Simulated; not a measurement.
# Band gap of Ti2CO2/Ti2CO2 (MXene bilayer) from density functionals to GW, part 2 of 2

Aim: the gap of Ti2CO2/Ti2CO2 (MXene bilayer) at several levels of theory on one structure, with the time that each takes.

Density functionals, hybrids and G0W0, plane waves, PAW. Known limits of the many-body steps: not at the basis limit; coarse mesh for a sheet.

So far. Step 3 (PBEsol+SOC on the 9×9×1 mesh): The gap stands −0.01 eV against PBEsol. Step 4 (HSE06 on the 6×6×1 mesh): The gap stands +0.77 eV against PBEsol.

In doubt: masses and optical values from hybrid runs of this build are listed as unsure (step 6), which bears on the screening that GW takes from such a start.

### Step 5. G0W0@PBEsol, 6×6×1 mesh, 331 empty bands, screening to 55 eV, PAW set soft_1 files

G0W0 replaces the xc potential by the self-energy, built once from these orbitals. Only a window of levels is corrected, while the sums run over the empty bands that the input names. This step takes PAW set soft_1 files.

This step: G0W0 on PBEsol, plane waves, PAW; PAW set soft_1.

input.yaml

```yaml
crystal:
  lattice:
    - [2.9826688811, 0.0, 0.0]
    - [-1.4913344405, 2.5830670221, 0.0]
    - [0.0, 0.0, 46.4]
  atoms:
    - { symbol: C, position: [0.0, 0.0, 0.4225925787] }
    - { symbol: Ti, position: [0.3333333333, 0.6666666667, 0.4504337059] }
    - { symbol: Ti, position: [0.6666666667, 0.3333333333, 0.394745721] }
    - { symbol: O, position: [0.6666666667, 0.3333333333, 0.469926986] }
    - { symbol: O, position: [0.3333333333, 0.6666666667, 0.375140669] }
    - { symbol: C, position: [0.3333333333, 0.6666666667, 0.5774074213] }
    - { symbol: Ti, position: [0.6666666667, 0.3333333333, 0.605254279] }
    - { symbol: Ti, position: [0.0, 0.0, 0.5495662941] }
    - { symbol: O, position: [0.0, 0.0, 0.624859331] }
    - { symbol: O, position: [0.6666666667, 0.3333333333, 0.530073014] }
  periodic: [true, true, false]
kpoints:
  mp_grid: { grid: [6, 6, 1] }
hamiltonian:
  xc: pbesol
  pseudopotentials: { kind: paw, paw: { folder: soft_1 }, xc_functional: pbe }
scf:
  occupations: { method: fixed }
  convergence: { dr2_threshold: 1.0e-10 }
gw:
  n_empty_bands: 331
  ecut_chi: 55.0
  qp_bands: [v3, c3]
  qp_kpoints: band_edges
  screening: { model: contour_deformation }
```

Launch:

```
$ dft run input.yaml --threads 4 --pin off --max-ram 17510MiB --backend cpu --events-out ev --progress --plain --runs-dir out
```

Numbers of over 12 decimals in the logs are rounded to 6 here.

The log of the run:

```text
[...]
Crystal: 10 atoms, lattice volume = 357.486 Å³
Basis set: ecut = 420 eV, 6815 PW (Γ)
Bands: 50, of which v1, the nominal top of the filled ones, is band 40 counted from 1 (39 counted from 0)
Symmetry: 12 space group operations
[...]
k-points: 7 of 36
[...]
6    39     -8.7805   -22.5756     3.9103   -18.9405  0.6192    -8.5127    -8.5053  root
     6    40     -8.5419   -23.2666     3.9674   -19.6038  0.6327    -8.2455    -8.2372  root
     6    41     -4.6281   -13.8845    -6.4665   -21.7976  0.6255    -3.3092    -3.1815  root ?
     6    42     -4.6281   -13.8845    -6.4665   -21.7976  0.6255    -3.3092    -3.1815  root ?
     6    43     -4.1897   -13.2206    -7.1980   -21.8746  0.6190    -2.8537    -2.7337  root ?
[key lines of the parts left out:]
SCF converged after 18 iterations
Free energy (F): -12643.197442 eV
Fermi energy:    -5.798346 eV
```

It took 2.8 min on 4 threads of Arm Neoverse V1, shared host; peak memory 2.4 GiB; 11 min of CPU time.

Numbers from this step:

* bands summed: 371
* plane waves in the screening matrix: 315
* G0W0 gap on the mesh: 0.9837 eV
* k of the valence top: 0, 0, 0
* k of the conduction bottom: 0, -0.5, 0
* starting gap on the mesh: 0.1960 eV
* least direct G0W0 gap on the computed points: 1.543 eV

The gap on the mesh goes from 0.20 eV to 0.98 eV, a correction of +0.79 eV, though a band edge has moved to another state. The program marks an edge row as in doubt.

### Step 6. G0W0@HSE06, 6×6×1 mesh, 153 empty bands, screening to 33 eV, PAW set soft_1 files

The same correction from a different start measures what one shot leaves open. Bands and cutoff are not those of the step before, so part of the change comes from them.

This step: G0W0 on HSE06, plane waves, PAW; PAW set soft_1.

input.yaml: that of step 5 with these lines changed.

```diff
@@ -20,10 +20,9 @@
 hamiltonian:
-  xc: pbesol
-  pseudopotentials: { kind: paw, paw: { folder: soft_1 }, xc_functional: pbe }
+  xc: hse06
+  pseudopotentials: { kind: paw, paw: { folder: soft_1 } }
 scf:
   occupations: { method: fixed }
-  convergence: { dr2_threshold: 1.0e-10 }
 gw:
-  n_empty_bands: 331
-  ecut_chi: 55.0
+  n_empty_bands: 153
+  ecut_chi: 33
   qp_bands: [v3, c3]
```

The log of the run:

```text
[...]
Crystal: 10 atoms, lattice volume = 357.486 Å³
Basis set: ecut = 420 eV, 6815 PW (Γ)
Bands: 50, of which v1, the nominal top of the filled ones, is band 40 counted from 1 (39 counted from 0)
Symmetry: 12 space group operations
[...]
k-points: 7 of 36
[...]
SCF iter  12: F=-12780.625154 eV  HF=-12780.625156 eV  |F-HF|=1.15e-6  |Δ(HF+E_count)|=   1.71e-5  Δρ=2.85e-5  dr2=2.73e-6  ethr=1.43e-7  ⟨swp⟩=3.0  Hψ=798  notcnv=0
[...]
2    43     -3.5126   -13.4529    -6.1006   -20.7593  0.7061    -2.1977    -2.3068  root ?
[...]
6    40     -9.5812   -23.0955     3.7172   -20.2067  0.7216    -8.7734    -8.7528  root
     6    41     -4.1390   -13.2406    -5.6587   -20.0472  0.7185    -2.8980    -2.9912  root
     6    42     -4.1390   -13.2406    -5.6587   -20.0472  0.7185    -2.8980    -2.9912  root
     6    43     -3.6068   -12.7180    -6.1929   -20.0349  0.7077    -2.3955    -2.4827  root
[key lines of the parts left out:]
Free energy (F): -12778.350286 eV
Fermi energy:    -6.330669 eV
```

It took 5.9 min on 4 threads; peak memory 8.8 GiB.

Numbers from this step:

| Property | Result |
| --- | --- |
| bands summed | 193 |
| plane waves in the screening matrix | 193 |
| G0W0 gap on the mesh | 1.066 eV |
| k of the valence top | 0, 0, 0 |
| k of the conduction bottom | 0, -0.5, 0 |
| starting gap on the mesh | 0.9824 eV |
| least direct G0W0 gap on the computed points | 1.819 eV |

Against the run with 6×6×1 mesh, 331 empty bands, screening to 55 eV, PAW set soft_1 files on PBEsol, the gap moves by +0.08 eV, while the start moved by +0.79 eV.

### Step 7. All levels together

Times are wall times on 4 threads of Arm Neoverse V1, shared host, good to a factor of about two. G0W0 rows are gaps on the mesh, lowered by the amount that the mesh misses the start's edges, a rough step that assumes the same correction there, and left as they are where G0W0 moved an edge. Each GW time includes its own self-consistent start, and the row with a band path holds that path's cost.

```
      level   mesh  empty bands, cutoff  gap (eV)  least direct gap (eV)     time
     PBEsol  9×9×1                    -      0.21                   0.63     11 s
 PBEsol+SOC  9×9×1                    -      0.20                   0.62     78 s
      HSE06  6×6×1                    -      0.98                   1.51  2.5 min
G0W0@PBEsol  6×6×1           331, 55 eV      0.98                      -  2.8 min
 G0W0@HSE06  6×6×1           153, 33 eV      1.07                      -  5.9 min
```

### Step 8. Summary of results

```
PBEsol           : 0.21 eV
PBEsol+SOC       : 0.20 eV
HSE06            : 0.98 eV
G0W0@PBEsol      : 0.98 eV (371 bands)
G0W0@HSE06       : 1.07 eV (193 bands)
how G0W0 is read : gap on the mesh, lowered by the amount that the mesh misses the start's edges, a rough step that assumes the same correction there
known limits     : not at the basis limit; coarse mesh for a sheet
```

What this shows: The lowest rung within 0.25 eV of G0W0@PBEsol is HSE06 (0.98 eV). Of the functionals, HSE06 lies nearest G0W0@PBEsol (−0.001 eV). The G0W0 values span 0.08 eV over their starting points, which themselves span 0.79 eV; the highest and lowest are at different counts of bands, so the spread is not like for like. Spin-orbit coupling changes the PBEsol gap by −0.009 eV; only rows marked SOC hold it. G0W0 puts an edge on another state, which the coupling can shift by another amount. The G0W0 rows differ in bands and cutoff, so their differences hold a basis part of either sign. Bands and cutoff are finite, so the gap is not at the basis limit. The miss can reach some tenths of an eV and take either sign; the mesh is an error of its own. Mesh or cutoff lie under what a gap needs, so these runs test behaviour and cost; their gaps are not to be quoted. The mesh in the plane is coarse for a sheet; gap and any exciton binding can still move on denser ones. The program marks a band-edge row as in doubt, so the gap is less sure than its digits.

[Paths, hosts, dates, memory and timing lines, banners, echoed tables and standing remarks are left out of the program output.]

[Logs are printed without paths, hosts, clocks, repeated set-up lines and the standing remarks that a program may print on its own settings, such as how far it seeks lower states.]

[Runs of the session that timed out or met a known fault of the program may be left out.]

[Cells called generated may have been cut or substituted from an entry of the Crystallography Open Database or the Materials Project.]

[Hosts, paths, dates, database ids (printed as entryN), source tags and the programs' standing remarks are cut or masked in the printed files.]
